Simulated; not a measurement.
# Bands by layer and vacuum level of the (110) face of bcc Ta (4-atom slab)

Wanted: the bands by layer, the work function or ionisation potential, and valence spectra of the (110) face of bcc Ta (4-atom slab). Spin–orbit coupling is left out of the bands unless a step names it.

Main program and level: unnamed code; DFT, PBEsol, plane-wave PAW, scalar-relativistic; PAW set soft_1.

## 1. Set-up

The cell holds 4 atoms: 4 Ta. Its edges and angles: a = 3.303 Å, b = 2.860 Å, c = 21.007 Å, α = 90.0°, β = 90.0°, γ = 54.7°. It derives from Ta. How the cell was made: stoichiometric; both faces alike; layers: 4. Regions: L1, 1 atom (1 Ta); L2, 1 atom (1 Ta); L3, 1 atom (1 Ta); rest, 1 atom (1 Ta). Vacuum lies along c.

## 2. Relaxation

Levels and vacuum steps follow bond lengths, so the atoms are relaxed first. 2 atoms are held to stand for the bulk.

The input, input.yaml:

```yaml
crystal:
  lattice:
    - [3.303, 0.0, 0.0]
    - [1.6515, 2.3355736983, 0.0]
    - [0.0, 0.0, 21.0067210948]
  atoms:
    - { symbol: Ta, position: [0.0, 0.0, 0.666773317] }
    - { symbol: Ta, position: [0.5, 0.0, 0.555591106] }
    - { symbol: Ta, position: [0.0, 0.0, 0.444408894] }
    - { symbol: Ta, position: [0.5, 0.0, 0.333226683] }
kpoints:
  mp_grid: { grid: [12, 12, 1] }
scf:
  occupations: { method: fermi_dirac, width: 0.05 }
  n_extra_bands: 8
hamiltonian:
  xc: pbesol
  pseudopotentials: { kind: paw, paw: { folder: soft_1 }, xc_functional: pbe }
output:
  forces: true
  write_potential: true
  volumetric_format: []
relax:
  f_tol: 0.03
  max_steps: 45
  constraints: [{ sites: [1, 2] }]
```

The run is started by

```console
$ dft run input.yaml --threads 4 --pin off --max-ram 11264MiB --backend cpu --events-out ev --progress --plain --runs-dir out
```

Numbers of over 12 decimals in the logs are rounded to 6 here.

The program printed:

```text
scf.n_extra_bands = 8 over 26 filled bands (N_el = 52.0): the run solves 34 bands
Engine: dft, aarch64-unknown-linux-gnu
Pseudopotentials: kind: paw
Pseudopotential: Ta, paw, valence charge 13, recommended cutoff 420 eV (normal), soft_1/Ta.paw
Functional definition: PBEsol
  exchange = pbesol_x
  correlation = pbesol_c
Crystal: 4 atoms, lattice volume = 162.054 Å³
Basis set: ecut = 420 eV, 3205 PW (Γ), exchange–correlation on 48×40×288 points (8 copies of the dense FFT grid, shifted against one another)
Bands: 34, of which v1, the nominal top of the filled ones, is band 26 counted from 1 (25 counted from 0)
Symmetry: 8 space group operations
Space group: Cmme (ITA 67), of the structure as read, at distance tolerance 5.5e-5 Å
k-points: 43 of 144
Non-local potential: Ta, projectors of the file, l = 0: 3, l = 1: 2, l = 2: 2, l = 3: 1
PAW form: soft (Blöchl's): semilocal exchange-correlation on the pseudo side does not see the compensation charge
PAW frozen core: Ta, regenerated for the run's functional, and the local potential with it (the file was generated under x = pbe(κ = 0.804, μ = 0.219515), c = pbe(β = 0.066725))
PAW one-centre angular grid: Ta, 590 points (default); XC on 64 Gauss nodes
Initial density: superposition of atomic densities (neutral atoms: chi_scale 0, normalization atom)
Initial wavefunctions: pseudopotential atomic-orbital guess
Functional: x = pbesol(κ = 0.804, μ = 0.123457), c = pbesol(β = 0.046)
SCF iter   1: F=—  HF=-39230.005883 eV  |F-HF|=—  |Δ(HF+E_count)|=         —  Δρ=4.48e-2  dr2=4.39e1  ethr=3.10e-3  ⟨swp⟩=8.1  Hψ=7061  notcnv=0  defer=1
preconditioner: auto → LDOS  [metal: Δε(μ)=0.016 eV  Ē_g=4.907 eV  σ=0.050 eV  W_gap=0.08  n_scr=14 (ndim 8)  ℏωp=13.0 eV  f_vac=0.461  D(μ)=4.62/eV (n_scr^D=14)  β→1.0]
SCF iter   2: F=—  HF=-39227.637921 eV  |F-HF|=—  |Δ(HF+E_count)|=    2.37e0  Δρ=2.66e-2  dr2=1.43e1  ethr=3.10e-3  ⟨swp⟩=3.8  Hψ=3507  notcnv=0  defer=62
SCF iter   3: F=—  HF=-39227.052717 eV  |F-HF|=—  |Δ(HF+E_count)|=   5.85e-1  Δρ=5.43e-3  dr2=6.13e-1  ethr=3.10e-3  ⟨swp⟩=3.6  Hψ=3031  notcnv=0  defer=56
SCF iter   4: F=—  HF=-39227.027615 eV  |F-HF|=—  |Δ(HF+E_count)|=   2.51e-2  Δρ=1.39e-3  dr2=6.02e-3  ethr=1.18e-3  ⟨swp⟩=2.0  Hψ=1790  notcnv=0  defer=57
SCF iter   5: F=—  HF=-39227.025364 eV  |F-HF|=—  |Δ(HF+E_count)|=   2.25e-3  Δρ=6.17e-4  dr2=6.27e-3  ethr=1.16e-5  ⟨swp⟩=2.9  Hψ=2887  notcnv=0  defer=57
SCF iter   6: F=—  HF=-39227.025227 eV  |F-HF|=—  |Δ(HF+E_count)|=   1.37e-4  Δρ=2.02e-4  dr2=3.83e-4  ethr=1.16e-5  ⟨swp⟩=1.0  Hψ=1405  notcnv=0  defer=57
SCF iter   7: F=-39227.025220 eV  HF=-39227.025221 eV  |F-HF|=1.25e-6  |Δ(HF+E_count)|=   5.75e-6  Δρ=5.30e-5  dr2=1.31e-5  ethr=4.33e-8  ⟨swp⟩=12.6  Hψ=13619  notcnv=0
SCF 1 converged in 7 iterations: F = -39227.025220 eV  dr2 = 1.31e-5
  greatest PAW one-centre occupation: 0.999 electrons in one spin orbital (limit 2), on the Ta atom at site 2 (counted from 0), in its partial waves of l = 0
relax step   1: F+E_penalty+E_count = -39227.02522022 eV  Δ(F+E_penalty+E_count) = +0.000e0 eV  max|allowed force component| = 7.169e-1 eV/Å  Δτ_max = 0.0000 Å  (7 SCF iters, dr2 threshold 2.25e-5 eV, accepted)
Initial density: handed on by an earlier stage of this run
Initial wavefunctions: those handed on with the density
SCF iter   1: F=—  HF=-39227.325801 eV  |F-HF|=—  |Δ(HF+E_count)|=         —  Δρ=1.60e-2  dr2=3.12e0  ethr=3.10e-3  ⟨swp⟩=5.5  Hψ=4272  notcnv=0  defer=36
preconditioner: auto → LDOS  [metal: Δε(μ)=0.007 eV  Ē_g=4.621 eV  σ=0.050 eV  W_gap=0.04  n_scr=14 (ndim 8)  ℏωp=13.0 eV  f_vac=0.487  D(μ)=5.00/eV (n_scr^D=26)  β→1.0]
SCF iter   2: F=—  HF=-39227.200823 eV  |F-HF|=—  |Δ(HF+E_count)|=   1.25e-1  Δρ=9.37e-3  dr2=4.79e-1  ethr=3.10e-3  ⟨swp⟩=2.2  Hψ=2516  notcnv=0  defer=68
SCF iter   3: F=—  HF=-39227.129678 eV  |F-HF|=—  |Δ(HF+E_count)|=   7.11e-2  Δρ=3.17e-3  dr2=8.71e-2  ethr=9.20e-4  ⟨swp⟩=3.1  Hψ=2827  notcnv=0  defer=68
SCF iter   4: F=—  HF=-39227.119431 eV  |F-HF|=—  |Δ(HF+E_count)|=   1.02e-2  Δρ=6.79e-4  dr2=3.95e-3  ethr=1.68e-4  ⟨swp⟩=2.3  Hψ=2198  notcnv=0  defer=68
SCF iter   5: F=—  HF=-39227.119435 eV  |F-HF|=—  |Δ(HF+E_count)|=   3.97e-6  Δρ=1.91e-4  dr2=1.83e-4  ethr=7.60e-6  ⟨swp⟩=1.9  Hψ=1748  notcnv=0  defer=68
SCF iter   6: F=-39227.119446 eV  HF=-39227.119448 eV  |F-HF|=1.42e-6  |Δ(HF+E_count)|=   1.23e-5  Δρ=3.74e-5  dr2=5.93e-6  ethr=6.18e-8  ⟨swp⟩=12.3  Hψ=13757  notcnv=0
SCF 2 converged in 6 iterations: F = -39227.119446 eV  dr2 = 5.93e-6
relax step   2: F+E_penalty+E_count = -39227.11944618 eV  Δ(F+E_penalty+E_count) = -9.423e-2 eV  max|allowed force component| = 3.128e-1 eV/Å  Δτ_max = 0.1950 Å  (6 SCF iters, dr2 threshold 3.21e-5 eV, accepted)
iter 1 solved again at ethr=4.58e-4 eV; its pass at ethr=3.10e-3 eV (dr2=2.38e-1 eV) is discarded
SCF iter   1: F=—  HF=-39227.150347 eV  |F-HF|=—  |Δ(HF+E_count)|=         —  Δρ=4.23e-3  dr2=2.42e-1  ethr=4.58e-4  ⟨swp⟩=1.7  Hψ=4724  notcnv=0  defer=65
preconditioner: auto → LDOS  [metal: Δε(μ)=0.021 eV  Ē_g=4.473 eV  σ=0.050 eV  W_gap=0.11  n_scr=14 (ndim 8)  ℏωp=13.0 eV  f_vac=0.479  D(μ)=6.28/eV (n_scr^D=52)  β→1.0]
SCF iter   2: F=—  HF=-39227.140515 eV  |F-HF|=—  |Δ(HF+E_count)|=   9.83e-3  Δρ=2.43e-3  dr2=2.99e-2  ethr=4.58e-4  ⟨swp⟩=2.1  Hψ=2014  notcnv=0  defer=65
SCF iter   3: F=—  HF=-39227.136492 eV  |F-HF|=—  |Δ(HF+E_count)|=   4.02e-3  Δρ=1.00e-3  dr2=1.03e-2  ethr=5.75e-5  ⟨swp⟩=2.6  Hψ=2874  notcnv=0  defer=65
SCF iter   4: F=—  HF=-39227.135453 eV  |F-HF|=—  |Δ(HF+E_count)|=   1.04e-3  Δρ=3.20e-4  dr2=1.30e-3  ethr=1.98e-5  ⟨swp⟩=1.5  Hψ=1600  notcnv=0  defer=65
SCF iter   5: F=—  HF=-39227.135383 eV  |F-HF|=—  |Δ(HF+E_count)|=   7.04e-5  Δρ=5.77e-5  dr2=3.40e-5  ethr=2.49e-6  ⟨swp⟩=1.9  Hψ=1712  notcnv=0  defer=65
SCF iter   6: F=-39227.135384 eV  HF=-39227.135384 eV  |F-HF|=2.96e-7  |Δ(HF+E_count)|=   1.21e-6  Δρ=1.00e-5  dr2=6.00e-7  ethr=1.18e-8  ⟨swp⟩=13.1  Hψ=12801  notcnv=0
SCF 3 converged in 6 iterations: F = -39227.135384 eV  dr2 = 6.00e-7
  Residual-converged pass: ⟨swp⟩=1.0  Hψ=1635  notcnv=0  max |occ|·‖R‖ = 7.0e-9 eV (tolerance 1.0e-8 eV)  dr2=6.00e-7  dr2_onsite=2.07e-9  max |Δocc| = 3.4e-10
relax step   3: F+E_penalty+E_count = -39227.13538354 eV  Δ(F+E_penalty+E_count) = -1.594e-2 eV  max|allowed force component| = 3.118e-2 eV/Å  Δτ_max = 0.0477 Å  (6 SCF iters, dr2 threshold 6.12e-6 eV, accepted)
SCF iter   1: F=—  HF=-39227.135755 eV  |F-HF|=—  |Δ(HF+E_count)|=         —  Δρ=4.66e-4  dr2=2.83e-3  ethr=5.77e-5  ⟨swp⟩=2.1  Hψ=2367  notcnv=0  defer=64
preconditioner: auto → LDOS  [metal: Δε(μ)=0.005 eV  Ē_g=4.481 eV  σ=0.050 eV  W_gap=0.02  n_scr=14 (ndim 8)  ℏωp=13.0 eV  f_vac=0.479  D(μ)=6.43/eV (n_scr^D=52)  β→1.0]
SCF iter   2: F=—  HF=-39227.135640 eV  |F-HF|=—  |Δ(HF+E_count)|=   1.15e-4  Δρ=2.79e-4  dr2=4.03e-4  ethr=5.43e-6  ⟨swp⟩=2.0  Hψ=2156  notcnv=0  defer=64
SCF iter   3: F=—  HF=-39227.135586 eV  |F-HF|=—  |Δ(HF+E_count)|=   5.40e-5  Δρ=1.08e-4  dr2=1.16e-4  ethr=7.75e-7  ⟨swp⟩=2.6  Hψ=2695  notcnv=0  defer=64
SCF iter   4: F=—  HF=-39227.135582 eV  |F-HF|=—  |Δ(HF+E_count)|=   4.38e-6  Δρ=3.37e-5  dr2=1.44e-5  ethr=2.23e-7  ⟨swp⟩=1.5  Hψ=1594  notcnv=0  defer=64
SCF iter   5: F=—  HF=-39227.135561 eV  |F-HF|=—  |Δ(HF+E_count)|=   2.09e-5  Δρ=5.69e-6  dr2=2.70e-7  ethr=2.77e-8  ⟨swp⟩=1.9  Hψ=1748  notcnv=0  defer=64
SCF iter   6: F=-39227.135561 eV  HF=-39227.135561 eV  |F-HF|=1.10e-8  |Δ(HF+E_count)|=   9.55e-8  Δρ=1.44e-6  dr2=1.47e-8  ethr=1.92e-10  ⟨swp⟩=11.3  Hψ=10771  notcnv=0
SCF 4 converged in 6 iterations: F = -39227.135561 eV  dr2 = 1.47e-8
relax step   4: F+E_penalty+E_count = -39227.13556125 eV  Δ(F+E_penalty+E_count) = -1.777e-4 eV  max|allowed force component| = 2.556e-3 eV/Å  Δτ_max = 0.0053 Å  (6 SCF iters, accepted)
NSCF: frozen V_eff on 43 k-points
the band table was solved once a step of the walk had ended and its energy, with any forces and stress, was formed, with the checks that follow a solve (8279 applications of the Hamiltonian). They found nothing against the state; the energy, forces and stress were not computed again (output.eigenvalues in the input reference)
WARN: The output density's exchange-correlation potential varies sharply where the density is thin. Do not read a vacuum level from v_tot or v_xc, or from such a field of the output density. On a cell that repeats whose density bears no net charge and no dipole along the vacuum's axis use v_es (v_loc + v_h of the components); under efield.dipole_correction with no amplitude use v_es + v_field, which holds any externa [...]
SCF converged after 6 iterations
Free energy (F): -39227.135561 eV
Harris-Foulkes:  -39227.135561 eV  (|F-HF|=1.10e-8)
Internal energy: -39227.084334 eV  (E = F + TS)
E sigma→0 (E₀):  -39227.109948 eV
Entropy (-TS):   -0.051227 eV (-12.807 meV/atom)
Fermi energy:    5.644392 eV
--- Per-component energies (eV) ---
  E_band       = -1093.173858
  E_kinetic    = 1573.006201
  E_local      = -39390.144264  (includes V_loc(G=0)·N_el)
  E_nonlocal   = -34.536009
  E_hartree    = 19054.393511
  E_xc         = -1272.943772
  E_vxc        = -930.865060  (∫ρ·V_xc dr)
  E_paw        = -32724.875628  (= ΣΔE_a)
  E_vpaw       = -419.431752  (= ΣTr[D̂ρ^β])
  E_aug_tail   = 0.000400  (compensation charges beyond the density's cutoff)
  E_ewald      = 13567.160375
  E_core_change = 0.854851  (= ΣΔE_core)
  E_smearing   = -0.051227  (= −TS)
  E_closure    = -0.000000  (closes the sum)
  Σ components = -39227.135561   (vs F -39227.135561, Δ=0.00e0)
--- Forces (eV/Å), atoms counted from 1 ---
  atom   1  Ta     0.00000000     0.00000000     0.00255637
  atom   2  Ta     0.00000000     0.00000000    -0.15267246
  atom   3  Ta     0.00000000     0.00000000     0.15267246
  atom   4  Ta     0.00000000     0.00000000    -0.00255637
  max |Σ_I F_I| component: 6.51e-18 eV/Å
--- Band table (eV; the first three rows and the last of 43) ---
  k-point 0: bands = [... 22 lower, 5.0443, 5.4415, 5.4458, 6.1690, 6.1912, 6.4509, 6.4726, 7.2469, ... 4 higher]
  k-point 1: bands = [... 22 lower, 5.0432, 5.4468, 5.6933, 6.0435, 6.3123, 6.3161, 6.4468, 6.7099, ... 4 higher]
  k-point 2: bands = [... 22 lower, 5.1677, 5.3125, 5.4891, 5.7421, 6.1137, 6.3591, 6.6299, 6.6811, ... 4 higher]
  k-point 42: bands = [... 22 lower, 4.3124, 4.8374, 4.8634, 5.0397, 5.8353, 5.8512, 6.1081, 8.0353, ... 4 higher]
--- Relaxed structure (4 steps of the walk, 4 accepted, 0 SCFs on fresh bases) ---
  F+E_penalty+E_count = -39227.13556125 eV   max|allowed force component| = 2.556e-3 eV/Å
  atoms:
    - { symbol: Ta, position: [0, 0, 0.660012] }
    - { symbol: Ta, position: [0.5, 0.0, 0.555591106] }
    - { symbol: Ta, position: [0.0, 0.0, 0.444408894] }
    - { symbol: Ta, position: [0.5, 0.0, 0.339988] }
```

The job ended after 8.9 s (4 threads of Arm Neoverse V2, shared host; peak memory 0.51 GiB).

The steps of the relaxation:

```
step  energy less that of the first step (eV)  largest force component (eV/Å)
   1                                   0.0000                          0.7169
   2                                  -0.0942                          0.3128
   3                                  -0.1102                          0.0312
   4                                  -0.1103                          0.0026
```

The run keeps the 8 symmetry operations that it works with, so distortions that break them were not tested.

The atoms that moved most (Å):

```
atom     dx     dy      dz  length
 Ta1  0.000  0.000  -0.142   0.142
 Ta4  0.000  0.000   0.142   0.142
```

Final coordinates:

```cif
data_structure
_symmetry_space_group_name_H-M 'P 1'
_symmetry_Int_Tables_number 1
_cell_length_a 3.3030
_cell_length_b 2.8605
_cell_length_c 21.0067
_cell_angle_alpha 90.000
_cell_angle_beta 90.000
_cell_angle_gamma 54.736
_cell_volume 162.05
loop_
_atom_site_label
_atom_site_type_symbol
_atom_site_fract_x
_atom_site_fract_y
_atom_site_fract_z
_atom_site_occupancy
Ta1 Ta 0.00000 0.00000 0.66001 1
Ta2 Ta 0.50000 0.00000 0.55559 1
Ta3 Ta 0.00000 0.00000 0.44441 1
Ta4 Ta 0.50000 0.00000 0.33999 1
```

Numbers from this step:

* free energy: -39227.1356 eV
* energy at zero smearing: -39227.1099 eV
* smearing term TS: 0.05123 eV
* Fermi energy: 5.644 eV
* symmetry operations: 8
* work function, upper face: 4.854 eV
* work function, lower face: 4.854 eV

The relaxation ends 28 meV an atom lower, with a largest force component of 0.0026 eV/Å on the free atoms.

## 3. Bands by layer

The main run: bands along the zone's path, each state's share in the top and middle regions, the DOS and the planar potential.

The input, input.yaml:

```yaml
crystal:
  lattice:
    - [3.303, 0.0, 0.0]
    - [1.6515, 2.3355736983, 0.0]
    - [0.0, 0.0, 21.0067210948]
  atoms:
    - { symbol: Ta, position: [0.0, 0.0, 0.6600124686] }
    - { symbol: Ta, position: [0.5, 0.0, 0.555591106] }
    - { symbol: Ta, position: [0.0, 0.0, 0.444408894] }
    - { symbol: Ta, position: [0.5, 0.0, 0.3399875314] }
kpoints:
  mp_grid: { grid: [16, 16, 1] }
scf:
  occupations: { method: fermi_dirac, width: 0.05 }
  n_extra_bands: 8
hamiltonian:
  xc: pbesol
  pseudopotentials: { kind: paw, paw: { folder: soft_1 }, xc_functional: pbe }
output:
  forces: true
  write_potential: true
  volumetric_format: []
  dos:
    projected: true
    de: 0.05
    e_range: [-30, 12]
    method: { smearing: { sigma: 0.15, scheme: gaussian } }
  eigenstates:
    kpoints:
      - [0.5, 0.0, 0.0]
      - [0.45, 0.0, 0.0]
      - [0.4, 0.0, 0.0]
      - [0.35, 0.0, 0.0]
      - [0.3, 0.0, 0.0]
      - [0.25, 0.0, 0.0]
      # [... 30 more points ...]
      - [0.44444444, -0.44444444, 0.0]
      - [0.47222222, -0.47222222, 0.0]
    e_range: [-8.0, 4.0]
    unfold:
      supercell_matrix: [[1, 0, 0], [0, 1, 0], [0, 0, 1]]
      layers:
        axis: 3
        edges: [0.149572, 0.422131, 0.577869, 0.582144, 0.850428]
```

The program printed:

```text
[...]
Crystal: 4 atoms, lattice volume = 162.054 Å³
Basis set: ecut = 420 eV, 3205 PW (Γ), exchange–correlation on 48×40×288 points (8 copies of the dense FFT grid, shifted against one another)
Bands: 34, of which v1, the nominal top of the filled ones, is band 26 counted from 1 (25 counted from 0)
Symmetry: 8 space group operations
[...]
k-points: 73 of 256
[...]
SCF iter   1: F=—  HF=-39230.348729 eV  |F-HF|=—  |Δ(HF+E_count)|=         —  Δρ=4.56e-2  dr2=4.30e1  ethr=3.10e-3  ⟨swp⟩=8.4  Hψ=12355  notcnv=0  defer=3
[...]
SCF iter   9: F=-39227.152016 eV  HF=-39227.152016 eV  |F-HF|=3.07e-8  |Δ(HF+E_count)|=   7.41e-8  Δρ=2.24e-6  dr2=4.36e-8  ethr=1.92e-10  ⟨swp⟩=20.3  Hψ=23442  notcnv=0
SCF 1 converged in 9 iterations: F = -39227.152016 eV  dr2 = 4.36e-8
[...]
NSCF: frozen V_eff on 38 k-points
[...]
SCF converged after 9 iterations
Free energy (F): -39227.152016 eV
[...]
Internal energy: -39227.108831 eV  (E = F + TS)
E sigma→0 (E₀):  -39227.130423 eV
Entropy (-TS):   -0.043185 eV (-10.796 meV/atom)
Fermi energy:    5.631212 eV
[...]
--- Forces (eV/Å), atoms counted from 1 ---
  atom   1  Ta     0.00000000     0.00000000     0.01007332
  atom   2  Ta     0.00000000     0.00000000    -0.13038894
  atom   3  Ta     0.00000000     0.00000000     0.13038894
  atom   4  Ta     0.00000000     0.00000000    -0.01007332
  max |Σ_I F_I| component: 3.47e-18 eV/Å
--- Band table (eV; the first three rows and the last of 73) ---
  k-point 0: bands = [... 22 lower, 5.0443, 5.4398, 5.4458, 6.1667, 6.1901, 6.4512, 6.4721, 7.2457, ... 4 higher]
  k-point 1: bands = [... 22 lower, 5.0464, 5.4557, 5.5875, 6.1210, 6.3253, 6.3656, 6.3720, 6.9060, ... 4 higher]
  k-point 2: bands = [... 22 lower, 5.0380, 5.3347, 5.7188, 5.8535, 6.2609, 6.3090, 6.3708, 6.7510, ... 4 higher]
  k-point 72: bands = [... 22 lower, 4.3096, 4.8369, 4.8634, 5.0395, 5.8348, 5.8502, 6.1070, 8.0329, ... 4 higher]
```

It took 7.3 s on 4 threads; peak memory 0.62 GiB; 28 s of CPU time.

This step gave:

```
free energy                                    : -39227.1520 eV
energy at zero smearing                        : -39227.1304 eV
smearing term TS                               : 0.04319 eV
Fermi energy                                   : 5.631 eV
zero of energy                                 : Fermi level
share of occupied states in no projected shell : 0.0156 of the occupied states in the window
DOS at the Fermi level                         : 5.219 states/eV/cell
work function, upper face                      : 4.867 eV
work function, lower face                      : 4.867 eV
```

A(k,E), total over k along the path and E. Zero: Fermi level.

Values in eV⁻¹, 12 rows by 16 columns, each cell a mean:
```
0.78 0.92 1.25 1.93 3.56 1.94 1.55 0.38 1.43 1.17 1.80 2.56 2.03 1.15 1.18 1.09
1.51 0.26 2.72 4.13 3.54 1.38 0.57 1.32 0.44 3.58 3.98 1.40 1.00 2.13 1.82 1.51
2.00 2.75 3.57 2.95 3.76 2.24 1.46 2.24 3.02 3.26 3.22 3.99 2.11 1.67 2.33 2.10
1.89 4.30 2.51 2.16 2.96 1.83 1.30 2.66 4.05 2.23 2.32 3.24 2.56 2.24 3.39 1.91
3.32 2.19 1.90 1.55 0.88 1.29 1.81 2.94 2.11 1.83 1.41 1.69 3.76 3.27 2.61 3.10
0.29 0.48 0.16 0.14 0.23 1.76 0.99 0.36 0.40 0.15 0.13 0.61 1.79 3.79 2.93 0.43
1.98 1.46 0.40 0.09 1.20 2.98 3.04 1.82 1.30 0.14 0.12 1.13 2.19 1.40 1.70 2.21
2.31 1.06 1.36 0.77 1.15 1.11 2.27 2.11 0.99 1.19 0.98 1.07 0.83 0.11 0.20 2.11
0.34 1.27 0.81 1.52 0.76 0.53 0.19 0.62 1.08 1.10 1.30 0.88 0.26 0.05 0.05 0.17
0.06 0.57 0.80 0.38 0.92 0.11 0.05 0.07 0.77 0.64 0.56 0.74 0.05 0.03 0.03 0.05
0.03 0.14 0.85 0.94 0.48 0.03 0.03 0.03 0.42 0.86 0.86 0.50 0.02 0.02 0.02 0.03
0.02 0.03 0.59 1.05 0.21 0.02 0.02 0.02 0.05 0.86 0.95 0.06 0.02 0.01 0.01 0.02
```
Columns: k along the path (Å⁻¹) from 0 to 5.91 (not evenly spaced); rows upwards: E (eV) from -7.7 to 2.03.

[end of part 1 of 3]

[Logs are printed without paths, hosts, clocks, repeated set-up lines and the standing remarks that a program may print on its own settings, such as how far it seeks lower states.]

[Hosts, paths, dates, database ids (printed as entryN), source tags and the programs' standing remarks are cut or masked in the printed files.]

[Maps of the electrostatic potential energy from the program leave out the sawtooth potential of an applied field or a dipole correction, so their vacuum need not be flat; work functions include it.]
